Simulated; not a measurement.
## C(111) slab, H on both faces (160 atoms) in motion

Wanted: a short trajectory of C(111) slab, H on both faces (160 atoms) with its pair distributions.

Calculated with an electronic-structure code; Kohn-Sham DFT, RPBE+D3(BJ), PAW (set soft_2), plane waves.

## Step 1: The starting structure

The cell holds 160 atoms: 128 C and 32 H. Its edges and angles: a = 10.089 Å, b = 10.089 Å, c = 20.873 Å, α = 90.0°, β = 90.0°, γ = 120.0°. It derives from C (diamond-structure). Diamond-structure C (a = 3.567 Å), (111) slab of 8 atomic planes, 4 x 4 surface cells, H on the broken bonds of both faces, 12 Å of vacuum; displaced by a Gaussian of 0.02 Å. Regions: slab, 128 atoms (128 C); hydrogen, 32 atoms (32 H). Vacuum lies along c.

What the set-up can't give: The Brillouin zone is sampled at Γ only, in a cell whose shortest periodic width is 9 Å.

## Step 2: Single point at the start

The forces at the start show how far the geometry lies from a minimum of this functional.

File input.yaml:

```yaml
crystal:
  lattice:
    - [10.089, 0.0, 0.0]
    - [-5.0445, 8.73733, 0.0]
    - [0.0, 0.0, 20.87308]
  atoms:
    - { symbol: C, position: [0.33221, 0.91715, 0.36535] }
    - { symbol: C, position: [0.25004, 0.00018, 0.34115] }
    - { symbol: C, position: [0.16243, 0.82963, 0.46283] }
    - { symbol: C, position: [0.33217, 0.91389, 0.43971] }
    - { symbol: C, position: [0.25346, 0.00139, 0.56135] }
    - { symbol: C, position: [0.16704, 0.83509, 0.53714] }
    - { symbol: C, position: [0.33305, 0.91793, 0.66203] }
    - { symbol: C, position: [0.24664, 0.00011, 0.63518] }
    - { symbol: C, position: [0.33177, 0.66706, 0.36208] }
    - { symbol: C, position: [0.24489, 0.74804, 0.34014] }
    - { symbol: C, position: [0.16959, 0.58567, 0.46371] }
    - { symbol: C, position: [0.33906, 0.66824, 0.43842] }
    - { symbol: C, position: [0.24761, 0.74795, 0.56207] }
    - { symbol: C, position: [0.16515, 0.58356, 0.53648] }
    - { symbol: C, position: [0.33234, 0.6657, 0.6597] }
    - { symbol: C, position: [0.25461, 0.75192, 0.63635] }
    - { symbol: C, position: [0.5822, 0.91653, 0.36594] }
    - { symbol: C, position: [0.50298, 0.00051, 0.34061] }
    - { symbol: C, position: [0.41924, 0.83609, 0.46237] }
    - { symbol: C, position: [0.58397, 0.9153, 0.43857] }
    - { symbol: C, position: [0.5016, 0.00665, 0.56075] }
    - { symbol: C, position: [0.41784, 0.83609, 0.53772] }
    - { symbol: C, position: [0.58523, 0.91663, 0.66031] }
    - { symbol: C, position: [0.50241, 0.00051, 0.63503] }
    - { symbol: C, position: [0.3281, 0.41706, 0.36362] }
    - { symbol: C, position: [0.24989, 0.49873, 0.33768] }
    - { symbol: C, position: [0.1661, 0.33063, 0.46169] }
    - { symbol: C, position: [0.33543, 0.41674, 0.43862] }
    - { symbol: C, position: [0.25134, 0.50039, 0.56126] }
    - { symbol: C, position: [0.16589, 0.33685, 0.53754] }
    - { symbol: C, position: [0.33367, 0.41604, 0.66141] }
    - { symbol: C, position: [0.24755, 0.50082, 0.63602] }
    [... 122 atom lines left out ...]
    - { symbol: H, position: [0.75237, 0.24687, 0.28638] }
    - { symbol: H, position: [0.83006, 0.16104, 0.71284] }
    - { symbol: H, position: [0.00387, 0.50325, 0.28716] }
    - { symbol: H, position: [0.08631, 0.41774, 0.71056] }
    - { symbol: H, position: [0.00789, 0.25371, 0.28929] }
    - { symbol: H, position: [0.08532, 0.16615, 0.71322] }
kpoints:
  mp_grid: { grid: [1, 1, 1] }
hamiltonian:
  xc: rpbe
  dispersion: d3bj
scf:
  occupations: { method: fermi_dirac, width: 0.05 }
output:
  forces: true
```

The run is started by

```bash
> dft run input.yaml --threads 4 --pin off --max-ram 8192MiB --backend cpu --events-out ev --progress --plain --runs-dir out
```

Numbers of over 12 decimals in the logs are rounded to 6 here.

The program printed:

```text
Engine: dft, aarch64-unknown-linux-gnu
Pseudopotentials: kind: paw
Pseudopotential: C, paw, valence charge 4, recommended cutoff 420 eV (normal), C.paw
Pseudopotential: H, paw, valence charge 1, recommended cutoff 420 eV (normal), H.paw
[... 5 lines on functional and potentials left out ...]
Crystal: 160 atoms, lattice volume = 1839.981 Å³
Basis set: ecut = 420 eV, 35925 PW (Γ), exchange–correlation on 144×144×288 points (8 copies of the dense FFT grid, shifted against one another)
Bands: 432, of which v1, the nominal top of the filled ones, is band 272 counted from 1 (271 counted from 0)
Symmetry: 1 space group operations
Space group: P1 (ITA 1), of the structure as read, at distance tolerance 1.2e-4 Å
k-points: 1
[... 6 lines on functional and potentials left out ...]
Initial density: superposition of atomic densities (neutral atoms: chi_scale 0, normalization atom), corrected by the library's trained network
Initial wavefunctions: pseudopotential atomic-orbital guess
Functional: x = rpbe, c = pbe(β = 0.066725)
SCF iter   1: F=—  HF=-32847.011053 eV  |F-HF|=—  |Δ(HF+E_count)|=         —  Δρ=4.32e-3  dr2=1.09e0  ethr=1.77e-3  ⟨swp⟩=7.0  Hψ=2226  notcnv=0  defer=126
preconditioner: auto → Resta (q_TF=auto, 2.227 Å⁻¹)  ε∞=2.6  [insulator: Δε(μ)=3.052 eV  Ē_g=16.145 eV  σ=0.050 eV  W_gap=1.00  n_scr=350 (ndim 8)  ℏωp=20.2 eV  f_vac=0.486  D(μ)=0.00/eV (n_scr^D=0)  ε∞_Penn≈2.6  vacuum switching on, ρ_ref=1.9e-2 e/Å³]
SCF iter   2: F=—  HF=-32846.792456 eV  |F-HF|=—  |Δ(HF+E_count)|=   2.19e-1  Δρ=3.26e-3  dr2=1.34e-1  ethr=2.01e-4  ⟨swp⟩=3.0  Hψ=564  notcnv=0  defer=152
SCF iter   3: F=—  HF=-32846.784343 eV  |F-HF|=—  |Δ(HF+E_count)|=   8.11e-3  Δρ=1.29e-3  dr2=2.21e-2  ethr=2.45e-5  ⟨swp⟩=3.0  Hψ=473  notcnv=0  defer=35
automatic band count: iteration 3 solves 315 bands in place of 432: the levels show a gap, and the empty bands left out lie too high to hold charge; the band table lists the bands solved (type scf.n_extra_bands for more)
SCF iter   4: F=—  HF=-32846.786608 eV  |F-HF|=—  |Δ(HF+E_count)|=   2.26e-3  Δρ=2.27e-4  dr2=6.73e-4  ethr=4.06e-6  ⟨swp⟩=3.0  Hψ=552  notcnv=0  defer=35
SCF iter   5: F=—  HF=-32846.786685 eV  |F-HF|=—  |Δ(HF+E_count)|=   7.64e-5  Δρ=8.77e-5  dr2=7.11e-5  ethr=1.24e-7  ⟨swp⟩=2.0  Hψ=552  notcnv=0  defer=35
SCF iter   6: F=—  HF=-32846.787457 eV  |F-HF|=—  |Δ(HF+E_count)|=   7.73e-4  Δρ=2.12e-5  dr2=7.16e-6  ethr=1.31e-8  ⟨swp⟩=3.0  Hψ=587  notcnv=0  defer=35
SCF iter   7: F=—  HF=-32846.787463 eV  |F-HF|=—  |Δ(HF+E_count)|=   6.07e-6  Δρ=5.13e-6  dr2=4.81e-7  ethr=1.32e-9  ⟨swp⟩=3.0  Hψ=553  notcnv=0  defer=35
SCF iter   8: F=-32846.787464 eV  HF=-32846.787464 eV  |F-HF|=9.63e-9  |Δ(HF+E_count)|=   3.68e-7  Δρ=1.58e-6  dr2=4.93e-8  ethr=1.84e-11  ⟨swp⟩=5.0  Hψ=1270  notcnv=0
SCF 1 converged in 8 iterations: F = -32846.787464 eV  dr2 = 4.93e-8
  greatest PAW one-centre occupation: 0.660 electrons in one spin orbital (limit 2), on the C atom at site 86 (counted from 0), in its partial waves of l = 0
SCF converged after 8 iterations
Free energy (F): -32846.787464 eV
Harris-Foulkes:  -32846.787464 eV  (|F-HF|=9.63e-9)
Internal energy: -32846.787464 eV  (E = F + TS)
E sigma→0 (E₀):  -32846.787464 eV
Fermi energy:    4.704926 eV
--- Per-component energies (eV) ---
  E_band       = -2797.522313
  E_kinetic    = 12263.710688
  E_local      = -366761.366530  (includes V_loc(G=0)·N_el)
  E_nonlocal   = 3395.171861
  E_hartree    = 178624.283452
  E_xc         = -6538.432959
  E_vxc        = -8118.115144  (∫ρ·V_xc dr)
  E_paw        = -12866.670421  (= ΣΔE_a)
  E_vpaw       = -825.420833  (= ΣTr[D̂ρ^β])
  E_aug_tail   = -0.043695  (compensation charges beyond the density's cutoff)
  E_ewald      = 159108.333561
  E_disp       = -69.877174  (pairwise vdW)
  E_core_change = -1.896245  (= ΣΔE_core)
  E_smearing   = -0.000000  (= −TS)
  E_closure    = -0.000000  (closes the sum)
  Σ components = -32846.787464   (vs F -32846.787464, Δ=0.00e0)
--- Forces (eV/Å), atoms counted from 1 ---
  atom   1  C      0.67961453    -0.39444632    -0.84209834
  atom   2  C      0.69131724     0.62593772     0.43247311
  atom   3  C      0.87405186     1.75435690     0.15734551
  atom   4  C     -0.09986596     0.48279886    -0.97360446
  atom   5  C     -1.59896216    -0.50665199     0.16062138
  atom   6  C     -0.15032241    -1.19035996    -0.14929416
  atom   7  C      0.47607096    -0.32437571    -3.47757880
  atom   8  C      1.85265284     0.24405200     0.94280622
  atom   9  C      1.02584208    -0.22297355     0.85883840
  atom  10  C      1.65120647     1.05127294     0.82285034
  atom  11  C     -0.21457764    -0.51485215    -1.23241097
  atom  12  C     -1.60944720    -0.37723962    -0.18716032
  atom  13  C      0.64600250     1.47812247    -0.23905969
  atom  14  C      0.81488232     0.32557459     0.70356499
[...]
atom 159  H     -0.26239009    -0.12054211    -0.79492199
  atom 160  H     -0.10280304     0.04630358    -0.35780966
  max |Σ_I F_I| component: 1.31e-4 eV/Å
```

Elapsed: 13 s, on 4 threads of Arm Neoverse V2, shared host; peak memory 2.4 GiB.

Numbers from this run:

```
free energy            : -32846.7875 eV
free energy per atom   : -205.2924 eV/atom
SCF cycles             : 8
r.m.s. force component : 1.002 eV/Å
longest force          : 6.078 eV/Å
Fermi energy           : 4.705 eV
```

The r.m.s. force component of 1.0 eV/Å sets the starting point.

Length of the force by element:

| element | coordination | atoms | mean length of the force (eV/Å) | spread | least | most |
| --- | --- | --- | --- | --- | --- | --- |
| C | all | 128 | 1.71 | 0.770 | 0.390 | 6.08 |
| H | all | 32 | 0.793 | 0.618 | 0.131 | 3.59 |

## Step 3: Dynamics started at 900 K

A Nosé–Hoover thermostat steers the temperature while disturbing the dynamics little. The time step is 0.5 fs, short enough for the stretching of bonds to hydrogen.

Edit input.yaml of step 2 so:

```diff
@@ -16 +16,8 @@
   forces: true
+md:
+  timestep: 0.5
+  n_steps: 158
+  ensemble: nvt_nose_hoover
+  temperature: 900
+  initial_velocities: maxwell_boltzmann
+  seed: 2973
```

The program printed:

```text
Warning: md: disabling space-group detection — thermal motion breaks the input geometry's symmetry, so no spatial operation reduces the k-mesh or symmetrises the density; time reversal is kept, so that k and −k are solved as one point where they differ and the mesh holds both, and exact exchange and, on two spinor components, a DFT+U term hold to it where the run has them: [...]
[...]
Crystal: 160 atoms, lattice volume = 1839.981 Å³
Basis set: ecut = 420 eV, 35925 PW (Γ), exchange–correlation on 144×144×288 points (8 copies of the dense FFT grid, shifted against one another)
Bands: 432, of which v1, the nominal top of the filled ones, is band 272 counted from 1 (271 counted from 0)
Symmetry: 1 space group operations
k-points: 1
[...]
SCF iter   1: F=—  HF=-32847.011053 eV  |F-HF|=—  |Δ(HF+E_count)|=         —  Δρ=4.32e-3  dr2=1.09e0  ethr=1.77e-3  ⟨swp⟩=7.0  Hψ=2226  notcnv=0  defer=126
[...]
SCF iter   8: F=-32846.787464 eV  HF=-32846.787464 eV  |F-HF|=1.09e-8  |Δ(HF+E_count)|=   3.47e-7  Δρ=1.46e-6  dr2=4.27e-8  ethr=1.84e-11  ⟨swp⟩=5.0  Hψ=1343  notcnv=0
SCF 1 converged in 8 iterations: F = -32846.787464 eV  dr2 = 4.27e-8
[...]
md step     0: t =     0.00 fs  T =   900.0 K  F+E_penalty+E_count = -32846.78746360 eV  E_kin = 18.497106 eV  conserved = -32828.29035775 eV  (8 SCF iters)
[... from here on, the SCF cycles and remarks between the steps are left out ...]
md step     1: t =     0.50 fs  T =   892.3 K  F+E_penalty+E_count = -32846.62565961 eV  E_kin = 18.337935 eV  conserved = -32828.28772540 eV  (7 SCF iters, 3 dispersion substeps)
md step     2: t =     1.00 fs  T =   868.9 K  F+E_penalty+E_count = -32846.14243708 eV  E_kin = 17.858851 eV  conserved = -32828.28359737 eV  (7 SCF iters, 3 dispersion substeps)
md step     3: t =     1.50 fs  T =   833.0 K  F+E_penalty+E_count = -32845.39911298 eV  E_kin = 17.119803 eV  conserved = -32828.27936361 eV  (7 SCF iters, 3 dispersion substeps)
md step     4: t =     2.00 fs  T =   787.5 K  F+E_penalty+E_count = -32844.46059532 eV  E_kin = 16.185259 eV  conserved = -32828.27549193 eV  (7 SCF iters, 3 dispersion substeps)
md step     5: t =     2.50 fs  T =   735.5 K  F+E_penalty+E_count = -32843.38696332 eV  E_kin = 15.115384 eV  conserved = -32828.27192999 eV  (4 SCF iters, 3 dispersion substeps)
md step     6: t =     3.00 fs  T =   679.5 K  F+E_penalty+E_count = -32842.23342618 eV  E_kin = 13.965679 eV  conserved = -32828.26841146 eV  (4 SCF iters, 3 dispersion substeps)
md step     7: t =     3.50 fs  T =   622.3 K  F+E_penalty+E_count = -32841.05398652 eV  E_kin = 12.790370 eV  conserved = -32828.26473173 eV  (3 SCF iters, 3 dispersion substeps)
md step     8: t =     4.00 fs  T =   566.6 K  F+E_penalty+E_count = -32839.90445890 eV  E_kin = 11.645129 eV  conserved = -32828.26104583 eV  (3 SCF iters, 3 dispersion substeps)
md step     9: t =     4.50 fs  T =   515.0 K  F+E_penalty+E_count = -32838.84022160 eV  E_kin = 10.584773 eV  conserved = -32828.25791653 eV  (3 SCF iters, 3 dispersion substeps)
md step    10: t =     5.00 fs  T =   469.8 K  F+E_penalty+E_count = -32837.90804683 eV  E_kin = 9.655393 eV  conserved = -32828.25602211 eV  (7 SCF iters, 3 dispersion substeps)
md step    11: t =     5.50 fs  T =   432.3 K  F+E_penalty+E_count = -32837.13620767 eV  E_kin = 8.884818 eV  conserved = -32828.25580374 eV  (4 SCF iters, 3 dispersion substeps)
md step    12: t =     6.00 fs  T =   402.7 K  F+E_penalty+E_count = -32836.52812679 eV  E_kin = 8.276468 eV  conserved = -32828.25726395 eV  (3 SCF iters, 3 dispersion substeps)
md step    13: t =     6.50 fs  T =   380.0 K  F+E_penalty+E_count = -32836.06295255 eV  E_kin = 7.810030 eV  conserved = -32828.25986606 eV  (3 SCF iters, 3 dispersion substeps)
md step    14: t =     7.00 fs  T =   362.5 K  F+E_penalty+E_count = -32835.70469192 eV  E_kin = 7.450668 eV  conserved = -32828.26245823 eV  (3 SCF iters, 3 dispersion substeps)
md step    15: t =     7.50 fs  T =   348.7 K  F+E_penalty+E_count = -32835.42037807 eV  E_kin = 7.167045 eV  conserved = -32828.26341494 eV  (3 SCF iters, 3 dispersion substeps)
md step    16: t =     8.00 fs  T =   338.4 K  F+E_penalty+E_count = -32835.20449486 eV  E_kin = 6.955089 eV  conserved = -32828.26129600 eV  (3 SCF iters, 3 dispersion substeps)
md step    17: t =     8.50 fs  T =   333.6 K  F+E_penalty+E_count = -32835.09880588 eV  E_kin = 6.856502 eV  conserved = -32828.25617811 eV  (4 SCF iters, 3 dispersion substeps)
md step    18: t =     9.00 fs  T =   338.3 K  F+E_penalty+E_count = -32835.18772737 eV  E_kin = 6.952978 eV  conserved = -32828.25082677 eV  (4 SCF iters, 3 dispersion substeps)
md step    19: t =     9.50 fs  T =   356.3 K  F+E_penalty+E_count = -32835.55478675 eV  E_kin = 7.323725 eV  conserved = -32828.24963962 eV  (3 SCF iters, 3 dispersion substeps)
md step    20: t =    10.00 fs  T =   388.5 K  F+E_penalty+E_count = -32836.21813743 eV  E_kin = 7.984659 eV  conserved = -32828.25497087 eV  (7 SCF iters, 3 dispersion substeps)
md step    21: t =    10.50 fs  T =   431.0 K  F+E_penalty+E_count = -32837.09714366 eV  E_kin = 8.857493 eV  conserved = -32828.26459049 eV  (4 SCF iters, 3 dispersion substeps)
md step    22: t =    11.00 fs  T =   476.8 K  F+E_penalty+E_count = -32838.04434107 eV  E_kin = 9.799619 eV  conserved = -32828.27372414 eV  (4 SCF iters, 3 dispersion substeps)
md step    23: t =    11.50 fs  T =   519.1 K  F+E_penalty+E_count = -32838.91494122 eV  E_kin = 10.669548 eV  conserved = -32828.27909501 eV  (4 SCF iters, 3 dispersion substeps)
md step    24: t =    12.00 fs  T =   553.5 K  F+E_penalty+E_count = -32839.61752851 eV  E_kin = 11.376070 eV  conserved = -32828.28045633 eV  (4 SCF iters, 3 dispersion substeps)
[...]
md step   151: t =    75.50 fs  T =   591.4 K  F+E_penalty+E_count = -32838.47964129 eV  E_kin = 12.155081 eV  conserved = -32828.26018491 eV  (4 SCF iters, 3 dispersion substeps)
md step   152: t =    76.00 fs  T =   598.6 K  F+E_penalty+E_count = -32838.61458856 eV  E_kin = 12.302208 eV  conserved = -32828.26348848 eV  (3 SCF iters, 3 dispersion substeps)
md step   153: t =    76.50 fs  T =   604.9 K  F+E_penalty+E_count = -32838.73211705 eV  E_kin = 12.431806 eV  conserved = -32828.26699975 eV  (3 SCF iters, 3 dispersion substeps)
md step   154: t =    77.00 fs  T =   607.9 K  F+E_penalty+E_count = -32838.78132463 eV  E_kin = 12.494066 eV  conserved = -32828.26956559 eV  (4 SCF iters, 3 dispersion substeps)
md step   155: t =    77.50 fs  T =   606.1 K  F+E_penalty+E_count = -32838.72818128 eV  E_kin = 12.456078 eV  conserved = -32828.26996320 eV  (3 SCF iters, 3 dispersion substeps)
md step   156: t =    78.00 fs  T =   599.4 K  F+E_penalty+E_count = -32838.57364882 eV  E_kin = 12.319345 eV  conserved = -32828.26753033 eV  (3 SCF iters, 3 dispersion substeps)
md step   157: t =    78.50 fs  T =   590.1 K  F+E_penalty+E_count = -32838.36230231 eV  E_kin = 12.127671 eV  conserved = -32828.26295019 eV  (4 SCF iters, 3 dispersion substeps)
md step   158: t =    79.00 fs  T =   581.7 K  F+E_penalty+E_count = -32838.17002552 eV  E_kin = 11.954651 eV  conserved = -32828.25850102 eV  (7 SCF iters, 3 dispersion substeps)
SCF converged after 7 iterations
Free energy (F): -32838.170026 eV
[...]
Internal energy: -32838.170026 eV  (E = F + TS)
E sigma→0 (E₀):  -32838.170026 eV
Fermi energy:    4.693157 eV
[...]
--- Forces (eV/Å), atoms counted from 1 ---
  atom   1  C      0.33473941     1.67546543    -0.52918666
  atom   2  C      2.76643691    -1.13402943     6.24812311
  atom   3  C      0.17759238     2.36661518    -1.81215674
  atom   4  C      0.54217484    -0.27772244     0.81904355
  atom   5  C     -2.74503875     1.17742954     1.64082085
  atom   6  C     -0.35520902    -0.42168753    -0.82436409
  atom   7  C      3.34929653    -1.58092338    -2.12186957
  atom   8  C     -1.10878084    -0.25561441    -0.42212257
  atom   9  C     -0.91545401    -1.61987968     2.70558245
  atom  10  C     -3.49632396     0.60228016    -0.17392834
  atom  11  C     -1.18814466     0.57448799    -0.27761200
  atom  12  C      0.16475821     3.30767595     1.86881943
  atom  13  C      1.87411729    -0.48667703     3.05883078
  atom  14  C      0.28964160     0.18383388     2.59458241
[...]
atom 159  H      0.69701148     0.14935811    -0.28610128
  atom 160  H      0.98866555    -0.66746336    -0.05453127
  max |Σ_I F_I| component: 7.12e-5 eV/Å
--- MD trajectory: 158 steps, t = 0.0 → 79.0 fs ---
  final state: T = 581.7 K   F+E_penalty+E_count = -32838.17002552 eV   E_kin = 11.954651 eV
  conserved energy: peak-to-peak 4.072e-2 eV (2.545e-4 eV/atom) over 79.0 fs
```

It took 23 min on 4 threads; peak memory 2.6 GiB.

The program notes that it switched symmetry off.

The trajectory, sampled:

| time (fs) | T (K) | potential (meV/atom) | conserved (meV/atom) |
| --- | --- | --- | --- |
| 0.0 | 900 | 0.0 | 0.00 |
| 5.5 | 432 | 60.3 | 0.22 |
| 10.5 | 431 | 60.6 | 0.16 |
| 16.0 | 583 | 41.5 | 0.15 |
| 21.0 | 467 | 56.9 | 0.23 |
| 26.5 | 609 | 39.4 | 0.15 |
| 31.5 | 613 | 39.6 | 0.09 |
| 37.0 | 531 | 51.2 | 0.15 |
| 42.0 | 627 | 39.9 | 0.11 |
| 47.5 | 591 | 45.8 | 0.12 |
| 52.5 | 554 | 51.7 | 0.17 |
| 58.0 | 610 | 45.8 | 0.13 |
| 63.0 | 550 | 54.6 | 0.21 |
| 68.5 | 604 | 48.9 | 0.17 |
| 73.5 | 590 | 51.7 | 0.19 |
| 79.0 | 582 | 53.9 | 0.20 |

Mean square displacement from the first frame to the last: C 0.0063 Å², H 0.037 Å².

Mean square displacement against time lag:

| time lag (fs) | C (Å²) | H (Å²) |
| --- | --- | --- |
| 0.5 | 2.9e-5 | 3.8e-4 |
| 2.0 | 4.6e-4 | 0.00581 |
| 3.5 | 0.00137 | 0.0161 |
| 5.0 | 0.00267 | 0.0285 |
| 7.0 | 0.00482 | 0.0443 |
| 8.5 | 0.00659 | 0.0543 |
| 10.0 | 0.00835 | 0.0632 |
| 11.5 | 0.00999 | 0.0717 |
| 13.5 | 0.0118 | 0.0827 |
| 15.0 | 0.0128 | 0.0890 |
| 16.5 | 0.0135 | 0.0917 |
| 18.0 | 0.0138 | 0.0896 |
| 20.0 | 0.0138 | 0.0798 |
| 21.5 | 0.0135 | 0.0698 |
| 23.0 | 0.0132 | 0.0606 |
| 24.5 | 0.0128 | 0.0542 |
| 26.5 | 0.0123 | 0.0510 |
| 28.0 | 0.0122 | 0.0511 |
| 29.5 | 0.0122 | 0.0519 |
| 31.0 | 0.0124 | 0.0528 |
| 33.0 | 0.0128 | 0.0548 |
| 34.5 | 0.0133 | 0.0583 |
| 36.0 | 0.0138 | 0.0643 |
| 37.5 | 0.0142 | 0.0721 |
| 39.5 | 0.0147 | 0.0815 |

The drift taken off is the plain mean over atoms, not the centre of mass, so with hydrogen in the cell the heavy atoms' values at short lags are too large.

Over the second half of 79 fs the temperature averages 591 K with swings of 25 K r.m.s. The conserved energy stays within 0.25 meV/atom, peak to peak. From first frame to last H has the largest mean square displacement, 0.037 Å² at the end; the farthest move is 0.36 Å. The mean temperature of 591 K lies well off the 900 K of the input, so the thermostat hasn't yet brought the run to equilibrium. The run spans 0.08 ps, too short for its means to be equilibrium values.

(Part 1 of 2 ends here.)

[Logs are printed without paths, hosts, clocks, repeated set-up lines and the standing remarks that a program may print on its own settings, such as how far it seeks lower states.]

[Hosts, paths, dates, database ids (printed as entryN), source tags and the programs' standing remarks are cut or masked in the printed files.]
